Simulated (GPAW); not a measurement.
## LiBr (honeycomb monolayer): G0W0 on several meshes in GPAW

Aim: the GW shift of LiBr (honeycomb monolayer) against the k mesh.

Calculated with GPAW 26.7.0; LDA and many-body steps on it, plane waves.

**1. Set-up**

The cell holds 2 atoms: 1 Li and 1 Br. Cell: a = 4.156 Å, b = 4.156 Å, c = 11.400 Å, α = 90.0°, β = 90.0°, γ = 120.0°. Vacuum lies along c.

As a file:

```cif
data_structure
_symmetry_space_group_name_H-M 'P 1'
_symmetry_Int_Tables_number 1
_cell_length_a 4.1555
_cell_length_b 4.1555
_cell_length_c 11.4000
_cell_angle_alpha 90.000
_cell_angle_beta 90.000
_cell_angle_gamma 120.000
_cell_volume 170.49
loop_
_atom_site_label
_atom_site_type_symbol
_atom_site_fract_x
_atom_site_fract_y
_atom_site_fract_z
_atom_site_occupancy
Li1 Li 0.33333 0.66667 0.49850 1
Br2 Br 0.66667 0.33333 0.50150 1
```

The structure was relaxed with LDA. The runs that relaxed it are not among those shown.

**2. Empty states on the mesh, 9×9×1 mesh, 397 bands**

This step: GPAW 26.7.0; DFT, LDA, plane waves, PAW.

The sums over transitions need many empty states on a uniform mesh; this step solves for them.

Input file run.py:

```python
import json
import numpy as np
from gpaw.mpi import world
from gpaw import GPAW

calc = GPAW('gs.gpw').fixed_density(kpts={'size': (9, 9, 1), 'gamma': True},
    nbands=463,
    convergence={'bands': 397},
    txt='nscf.txt')
calc.write('full.gpw', mode='all')
res = {}
kpts = calc.get_ibz_k_points()
res['kpts'] = kpts
res['eigenvalues'] = [calc.get_eigenvalues(kpt=k) for k in range(len(kpts))]
res['n_electrons'] = calc.get_number_of_electrons()

if world.rank == 0:
    with open('result.json', 'w') as f:
        json.dump(res, f, default=lambda x: x.tolist())
```

Command:

```
$ mpirun -n 4 gpaw python run.py
```

Numbers of over 12 decimals in the logs are rounded to 6 here.

Output:

```text
Diagonalizing LCAO Hamiltonian
Converting LCAO to pw mode
convergence criteria:
- Maximum integral of absolute [eigenst]ate change: 4e-08 eV^2 / valence electron
maximum number of iterations: 100

SCF iterations
|iter     |     time |      energy | eigst |  dens |
|iter:   1|  |             | +5.37 |       |
|iter:   2|  |             | +4.21 |       |
|iter:   3|  |             | +3.10 |       |
[...]
|iter:  18|  |             | -7.10 |       |
|iter:  19|  |             | -7.38 |       |
|iter:  20|  |             | -7.63c|       |
SCF steps: 20
  __  _  _
 | _ |_)|_||  |
 |__||  | ||/\| - 26.7.0

Input parameters:
  mode=PW(ecut=600.0),
  convergence={'bands': 397},
  gpts=array([24, 24, 70]),
  kpts=MonkhorstPack(size=(9, 9, 1), gamma=True),
  maxiter=100,
  nbands=463,
  occupations=Occupations(name='fermi-dirac', width=0.001, fixmagmom=False),
  parallel={},
  xc=XC(name='LDA')
# Writing to full.gpw (mode='all')
  [... matrices ...]

timing:  # [seconds]
  Total: 0.158  # ━━━━━━━━━━━━━━━━━━━━━━━━━━━━━━━━━━━━━━━━━━━━━━━━━━━━━━━━━━━
```

Wall time 8 min (4 MPI ranks of Arm Neoverse V1, shared host); peak memory 1.9 GiB.

Numbers from this step:

| Quantity | Value |
| --- | --- |
| gap | 5.247 eV |
| k of the valence top | 0.3333, 0.3333, 0 |
| k of the conduction bottom | 0, 0, 0 |
| least direct gap | 5.397 eV |
| k points computed | 12 |
| lowest point of the top converged band, above the valence top | 102.9781 eV |

On this mesh the gap is 5.247 eV.

**3. 9×9×1**

G0W0 replaces the xc potential by the self-energy, built once from these orbitals. Only a window of levels is corrected, while the sums run over the empty bands that the input names.

This step: G0W0 on LDA, plane waves, PAW.

Input file run.py:

```python
import json
import numpy as np
from gpaw.mpi import world
from gpaw.response.g0w0 import G0W0

gw = G0W0('full.gpw',
    filename='gw',
    kpts=[0, 6],
    bands=(2, 6),
    ecut=60,
    nbands=179,
    truncation='2D',
    integrate_gamma='sphere',
    q0_correction=True,
    frequencies={'type': 'nonlinear', 'domega0': 0.15, 'omega2': 15.0},
    eta=0.1,
    nblocksmax=True)
gw.calculate()
res = {mode: {k: v for k, v in r.items() if k != 'sigma_eskwn'}
       for mode, r in gw.all_results.items()}

if world.rank == 0:
    with open('result.json', 'w') as f:
        json.dump(res, f, default=lambda x: x.tolist())
```

Command:

```
$ mpirun -n 4 gpaw python run.py
```

Output:

```text
Using integrator: PointIntegrator
NonLinearFrequencyDescriptor(from 0.000 to 76.710 eV, 165 points)
Nonperiodic BCs:  [False False  True]
Using integrator: PointIntegrator
NonLinearFrequencyDescriptor(from 0.000 to 76.710 eV, 165 points)
Nonperiodic BCs:  [False False  True]
Applying analytical 2D correction to W:
    Evaluating Gamma point contribution to W on a 13x13x1 grid
  ___  _ _ _
 |   || | | |
 | | || | | |
 |__ ||_____|
 |___|

BZ k-points: Symmetries present (total): 6

  [... matrices ...]
81 k-points: 9 x 9 x 1 Monkhorst-Pack grid
12 k-points in the irreducible part of the Brillouin zone
       k-points in crystal coordinates                weights
   0:     0.00000000    0.00000000    0.00000000          1/81
   1:     0.11111111    0.00000000    0.00000000          6/81
   2:     0.22222222   -0.11111111    0.00000000          6/81
   3:     0.22222222    0.00000000    0.00000000          6/81
   4:     0.33333333   -0.11111111    0.00000000         12/81
   5:     0.33333333    0.00000000    0.00000000          6/81
   6:     0.33333333    0.33333333    0.00000000          2/81
   7:     0.44444444   -0.22222222    0.00000000          6/81
   8:     0.44444444   -0.11111111    0.00000000         12/81
   9:     0.44444444    0.00000000    0.00000000          6/81
          ...
  11:     0.44444444    0.44444444    0.00000000          6/81

Distributing spins, k-points and bands (1 x 2 x 4) over 1 process
Number of blocks: 4

Quasi particle states:
k-points (IBZ indices): [0, 6]
Band range: (2, 6)
  [... matrices ...]
Computational parameters:
Plane wave cut-off: 60 eV
Number of bands: 179
Coulomb cutoff: 2D
Broadening: 0.1 eV

fxc modes: GW
Kernel: RPA
Using full-frequency real axis integration
Summing all q:

Calculating screened Coulomb potential
2D Coulomb truncation
NonLinearFrequencyDescriptor(from 0.000 to 76.710 eV, 165 points)
Removing empty qpoint cache files...

Calculating chi0 body with:
    Ground state adapter containing:
    Number of spins: 1
    Number of kpoints: 81
    Number of irreducible kpoints: 12
    Number of completely occupied states: 4
    Number of partially occupied states: 4
    Occupied states memory: 2.4609375 M / cpu

    Linear response parametrization:
    q_c: [0.0, 0.0, 0.0]
    Number of frequency points: 165
    Planewave cutoff: 60.0
    Number of bands: 179
    Number of planewaves: 189
    Broadening (eta): 0.1
    comm.size: 4
    kncomm.size: 1
    blockcomm.size: 4

    Memory estimate of potentially large arrays:
        chi0_wGG: 22.483692 M / cpu
Integrating chi0 body.

Symmetries of q_c:
    Direct symmetries (Uq -> q): 6
    Indirect symmetries (TUq -> q): 6
In total 12 allowed symmetries.

  [... matrices ...]
12 groups of equivalent kpoints. 85.185185% reduction.

Integral kind: spectral function
Integrating chi0 head and wings.

Symmetries of q_c:
    Direct symmetries (Uq -> q): 6
    Indirect symmetries (TUq -> q): 6
In total 12 allowed symmetries.

  [... matrices ...]
12 groups of equivalent kpoints. 85.185185% reduction.

Integral kind: spectral function wings

Calculating chi0 body with:
    Ground state adapter containing:
    Number of spins: 1
    Number of kpoints: 81
    Number of irreducible kpoints: 12
    Number of completely occupied states: 4
    Number of partially occupied states: 4
    Occupied states memory: 2.4609375 M / cpu

[... the further q-points ...]

Results:
f:      Occupation numbers
eps:     KS-eigenvalues [eV]
vxc:     KS vxc [eV]
exx:     Exact exchange [eV]
sigma:   Self-energies [eV]
dsigma:  Self-energy derivatives
Z:       Renormalization factors
qp:      QP-energies [eV]

k-point 0 (0): (0.000, 0.000, 0.000)                GW
band       f     eps     vxc     exx   sigma  dsigma       Z      qp
                                                                   GW
   2   1.000  -5.559 -15.980 -19.612   1.201  -0.186   0.843  -7.610
   3   1.000  -5.559 -15.980 -19.612   1.201  -0.186   0.843  -7.610
   4   0.000  -0.162  -5.807  -2.631  -1.578  -0.108   0.902   1.279
   5   0.000   1.656  -4.536  -2.198  -1.112  -0.096   0.912   2.775

k-point 1 (6): (0.333, 0.333, 0.000)                GW
band       f     eps     vxc     exx   sigma  dsigma       Z      qp
                                                                   GW
   2   1.000  -6.413 -14.733 -18.757   1.278  -0.214   0.824  -8.675
   3   1.000  -5.408 -15.164 -19.032   1.216  -0.186   0.843  -7.644
   4   0.000   1.797  -5.740  -1.896  -1.864  -0.134   0.882   3.542
   5   0.000   3.267  -4.996  -1.712  -1.634  -0.120   0.893   4.741
```

It took 3.3 min on 4 MPI ranks; peak memory 2 GiB.

Numbers from this step:

* G0W0 gap on the points computed: 8.889 eV
* least direct G0W0 gap on the computed points: 8.889 eV
* Z at the valence top: 0.8435
* Z at the conduction bottom: 0.9023
* starting gap on the mesh: 5.247 eV
* k of the valence top: 0, 0, 0
* k of the conduction bottom: 0, 0, 0

The gap on the mesh goes from 5.25 eV to 8.89 eV, a correction of +3.64 eV.

**4. Empty states on the mesh, 6×6×1 mesh, 189 bands**

This step: DFT, LDA, plane waves, PAW.

Input file run.py:

```python
import json
import numpy as np
from gpaw.mpi import world
from gpaw import GPAW

calc = GPAW('gs.gpw').fixed_density(kpts={'size': (6, 6, 1), 'gamma': True},
    nbands=220,
    convergence={'bands': 189},
    txt='nscf.txt')
calc.write('full.gpw', mode='all')
res = {}
kpts = calc.get_ibz_k_points()
res['kpts'] = kpts
res['eigenvalues'] = [calc.get_eigenvalues(kpt=k) for k in range(len(kpts))]
res['n_electrons'] = calc.get_number_of_electrons()

if world.rank == 0:
    with open('result.json', 'w') as f:
        json.dump(res, f, default=lambda x: x.tolist())
```

Command:

```
$ mpirun -n 4 gpaw python run.py
```

Output:

```text
Diagonalizing LCAO Hamiltonian
Converting LCAO to pw mode
convergence criteria:
- Maximum integral of absolute [eigenst]ate change: 4e-08 eV^2 / valence electron
maximum number of iterations: 100

SCF iterations
|iter     |     time |      energy | eigst |  dens |
|iter:   1|  |             | +4.97 |       |
|iter:   2|  |             | +3.72 |       |
|iter:   3|  |             | +2.57 |       |
[...]
|iter:  14|  |             | -6.77 |       |
|iter:  15|  |             | -7.08 |       |
|iter:  16|  |             | -7.45c|       |
SCF steps: 16
  __  _  _
 | _ |_)|_||  |
 |__||  | ||/\| - 26.7.0

Input parameters:
  mode=PW(ecut=600.0),
  convergence={'bands': 189},
  gpts=array([24, 24, 70]),
  kpts=MonkhorstPack(size=(6, 6, 1), gamma=True),
  maxiter=100,
  nbands=220,
  occupations=Occupations(name='fermi-dirac', width=0.001, fixmagmom=False),
  parallel={},
  xc=XC(name='LDA')
# Writing to full.gpw (mode='all')
  [... matrices ...]

timing:  # [seconds]
  Total: 0.064  # ━━━━━━━━━━━━━━━━━━━━━━━━━━━━━━━━━━━━━━━━━━━━━━━━━━━━━━━━━━━
```

Wall time 90 s (4 MPI ranks); peak memory 1.2 GiB.

This step gave:

```
gap                                                           : 5.247 eV
k of the valence top                                          : 0.3333, 0.3333, 0
k of the conduction bottom                                    : 0, 0, 0
least direct gap                                              : 5.397 eV
k points computed                                             : 7
lowest point of the top converged band, above the valence top : 62.0501 eV
```

On this mesh the gap is 5.247 eV.

**5. 6×6×1**

This step: G0W0 on LDA, plane waves, PAW.

Input file run.py:

```python
import json
import numpy as np
from gpaw.mpi import world
from gpaw.response.g0w0 import G0W0

gw = G0W0('full.gpw',
    filename='gw',
    kpts=[0, 4],
    bands=(2, 6),
    ecut=60,
    nbands=179,
    truncation='2D',
    integrate_gamma='sphere',
    q0_correction=True,
    frequencies={'type': 'nonlinear', 'domega0': 0.15, 'omega2': 15.0},
    eta=0.1,
    nblocksmax=True)
gw.calculate()
res = {mode: {k: v for k, v in r.items() if k != 'sigma_eskwn'}
       for mode, r in gw.all_results.items()}

if world.rank == 0:
    with open('result.json', 'w') as f:
        json.dump(res, f, default=lambda x: x.tolist())
```

Command:

```
$ mpirun -n 4 gpaw python run.py
```

Output:

```text
Using integrator: PointIntegrator
NonLinearFrequencyDescriptor(from 0.000 to 76.710 eV, 165 points)
Nonperiodic BCs:  [False False  True]
Using integrator: PointIntegrator
NonLinearFrequencyDescriptor(from 0.000 to 76.710 eV, 165 points)
Nonperiodic BCs:  [False False  True]
Applying analytical 2D correction to W:
    Evaluating Gamma point contribution to W on a 17x17x1 grid
  ___  _ _ _
 |   || | | |
 | | || | | |
 |__ ||_____|
 |___|

BZ k-points: Symmetries present (total): 6

  [... matrices ...]
36 k-points: 6 x 6 x 1 Monkhorst-Pack grid + [1/12,1/12,0.000000]
7 k-points in the irreducible part of the Brillouin zone
       k-points in crystal coordinates                weights
   0:     0.00000000    0.00000000    0.00000000          1/36
   1:     0.16666667    0.00000000    0.00000000          6/36
   2:     0.33333333   -0.16666667    0.00000000          6/36
   3:     0.33333333    0.00000000    0.00000000          6/36
   4:     0.33333333    0.33333333    0.00000000          2/36
   5:     0.50000000    0.33333333    0.00000000         12/36
   6:     0.50000000    0.50000000    0.00000000          3/36

Distributing spins, k-points and bands (1 x 2 x 4) over 1 process
Number of blocks: 4

Quasi particle states:
k-points (IBZ indices): [0, 4]
Band range: (2, 6)
  [... matrices ...]
Computational parameters:
Plane wave cut-off: 60 eV
Number of bands: 179
Coulomb cutoff: 2D
Broadening: 0.1 eV

fxc modes: GW
Kernel: RPA
Using full-frequency real axis integration
Summing all q:

Calculating screened Coulomb potential
2D Coulomb truncation
NonLinearFrequencyDescriptor(from 0.000 to 76.710 eV, 165 points)
Removing empty qpoint cache files...

Calculating chi0 body with:
    Ground state adapter containing:
    Number of spins: 1
    Number of kpoints: 36
[...]
q_c: [1.3877787807814457e-17, 1.3877787807814457e-17, 0.0]
    Number of frequency points: 165
    Planewave cutoff: 60.0
    Number of bands: 179
    Number of planewaves: 189
    Broadening (eta): 0.1
    comm.size: 4
    kncomm.size: 1
    blockcomm.size: 4

    Memory estimate of potentially large arrays:
        chi0_wGG: 22.483692 M / cpu
Integrating chi0 body.

Symmetries of q_c:
    Direct symmetries (Uq -> q): 6
    Indirect symmetries (TUq -> q): 6
In total 12 allowed symmetries.

  [... matrices ...]
7 groups of equivalent kpoints. 80.555556% reduction.

Integral kind: spectral function
Integrating chi0 head and wings.

Symmetries of q_c:
    Direct symmetries (Uq -> q): 6
    Indirect symmetries (TUq -> q): 6
In total 12 allowed symmetries.

  [... matrices ...]
7 groups of equivalent kpoints. 80.555556% reduction.

Integral kind: spectral function wings

Calculating chi0 body with:
    Ground state adapter containing:
    Number of spins: 1
    Number of kpoints: 36
    Number of irreducible kpoints: 7
    Number of completely occupied states: 4
    Number of partially occupied states: 4
[... the further q-points ...]

Results:
f:      Occupation numbers
eps:     KS-eigenvalues [eV]
vxc:     KS vxc [eV]
exx:     Exact exchange [eV]
sigma:   Self-energies [eV]
dsigma:  Self-energy derivatives
Z:       Renormalization factors
qp:      QP-energies [eV]

k-point 0 (0): (0.000, 0.000, 0.000)                GW
band       f     eps     vxc     exx   sigma  dsigma       Z      qp
                                                                   GW
   2   1.000  -5.559 -15.980 -19.613   1.195  -0.178   0.849  -7.627
   3   1.000  -5.559 -15.980 -19.613   1.195  -0.178   0.849  -7.627
   4   0.000  -0.162  -5.807  -2.631  -1.588  -0.111   0.900   1.268
[...]
k-point 1 (4): (0.333, 0.333, 0.000)                GW
band       f     eps     vxc     exx   sigma  dsigma       Z      qp
                                                                   GW
[...]
4   0.000   1.797  -5.740  -1.896  -1.867  -0.137   0.879   3.534
   5   0.000   3.267  -4.996  -1.712  -1.641  -0.117   0.896   4.739
```

It took 65 s on 4 MPI ranks; peak memory 1.6 GiB; 4.3 min of CPU time.

This step gave:

```
G0W0 gap on the points computed              : 8.895 eV
least direct G0W0 gap on the computed points : 8.895 eV
Z at the valence top                         : 0.8485
Z at the conduction bottom                   : 0.9000
starting gap on the mesh                     : 5.247 eV
k of the valence top                         : 0, 0, 0
k of the conduction bottom                   : 0, 0, 0
```

Against G0W0 in GPAW (9×9×1 mesh, 179 bands, screening to 60 eV, full frequency, Hilbert transform), the gap moves by +0.006 eV.

**6. The runs together**

Times are wall times on 4 MPI ranks of Arm Neoverse V1, shared host, good to a factor of about two.

| run | mesh | bands | screening cutoff (eV) | DFT gap (eV) | gap on the mesh (eV) | direct (eV) | time |
| --- | --- | --- | --- | --- | --- | --- | --- |
| 9×9×1 | 9×9×1 | 179 | 60 | 5.247 | 8.889 | 8.889 | 3.3 min |
| 6×6×1 | 6×6×1 | 179 | 60 | 5.247 | 8.895 | 8.895 | 65 s |

**7. What came out**

| Item | Value |
| --- | --- |
| 9×9×1 | 8.889 eV |
| 6×6×1 | 8.895 eV |
| known limits | not at the basis limit; no spin-orbit coupling |

In words: 6×6×1: +0.006 eV against 9×9×1. Bands and cutoff are finite, so the gap is not at the basis limit. The miss can reach some tenths of an eV and take either sign; the mesh is an error of its own. These stock PAW sets were not made for GW; the filled d or f shell of Br lies in the frozen core, which bears on start and correction. In the G0W0 runs levels were corrected at 2 k points alone, so a gap called «on the mesh» is the least over those, and an edge elsewhere would be missed. The many-body steps are scalar-relativistic: spin-orbit coupling is not in them.

[Paths, hosts, dates, memory and timing lines, banners, echoed tables and standing remarks are left out of the program output.]

[Logs are printed without paths, hosts, clocks, repeated set-up lines and the standing remarks that a program may print on its own settings, such as how far it seeks lower states.]

[Runs of the session that timed out or met a known fault of the program may be left out.]

[Hosts, paths, dates, database ids (printed as entryN), source tags and the programs' standing remarks are cut or masked in the printed files.]
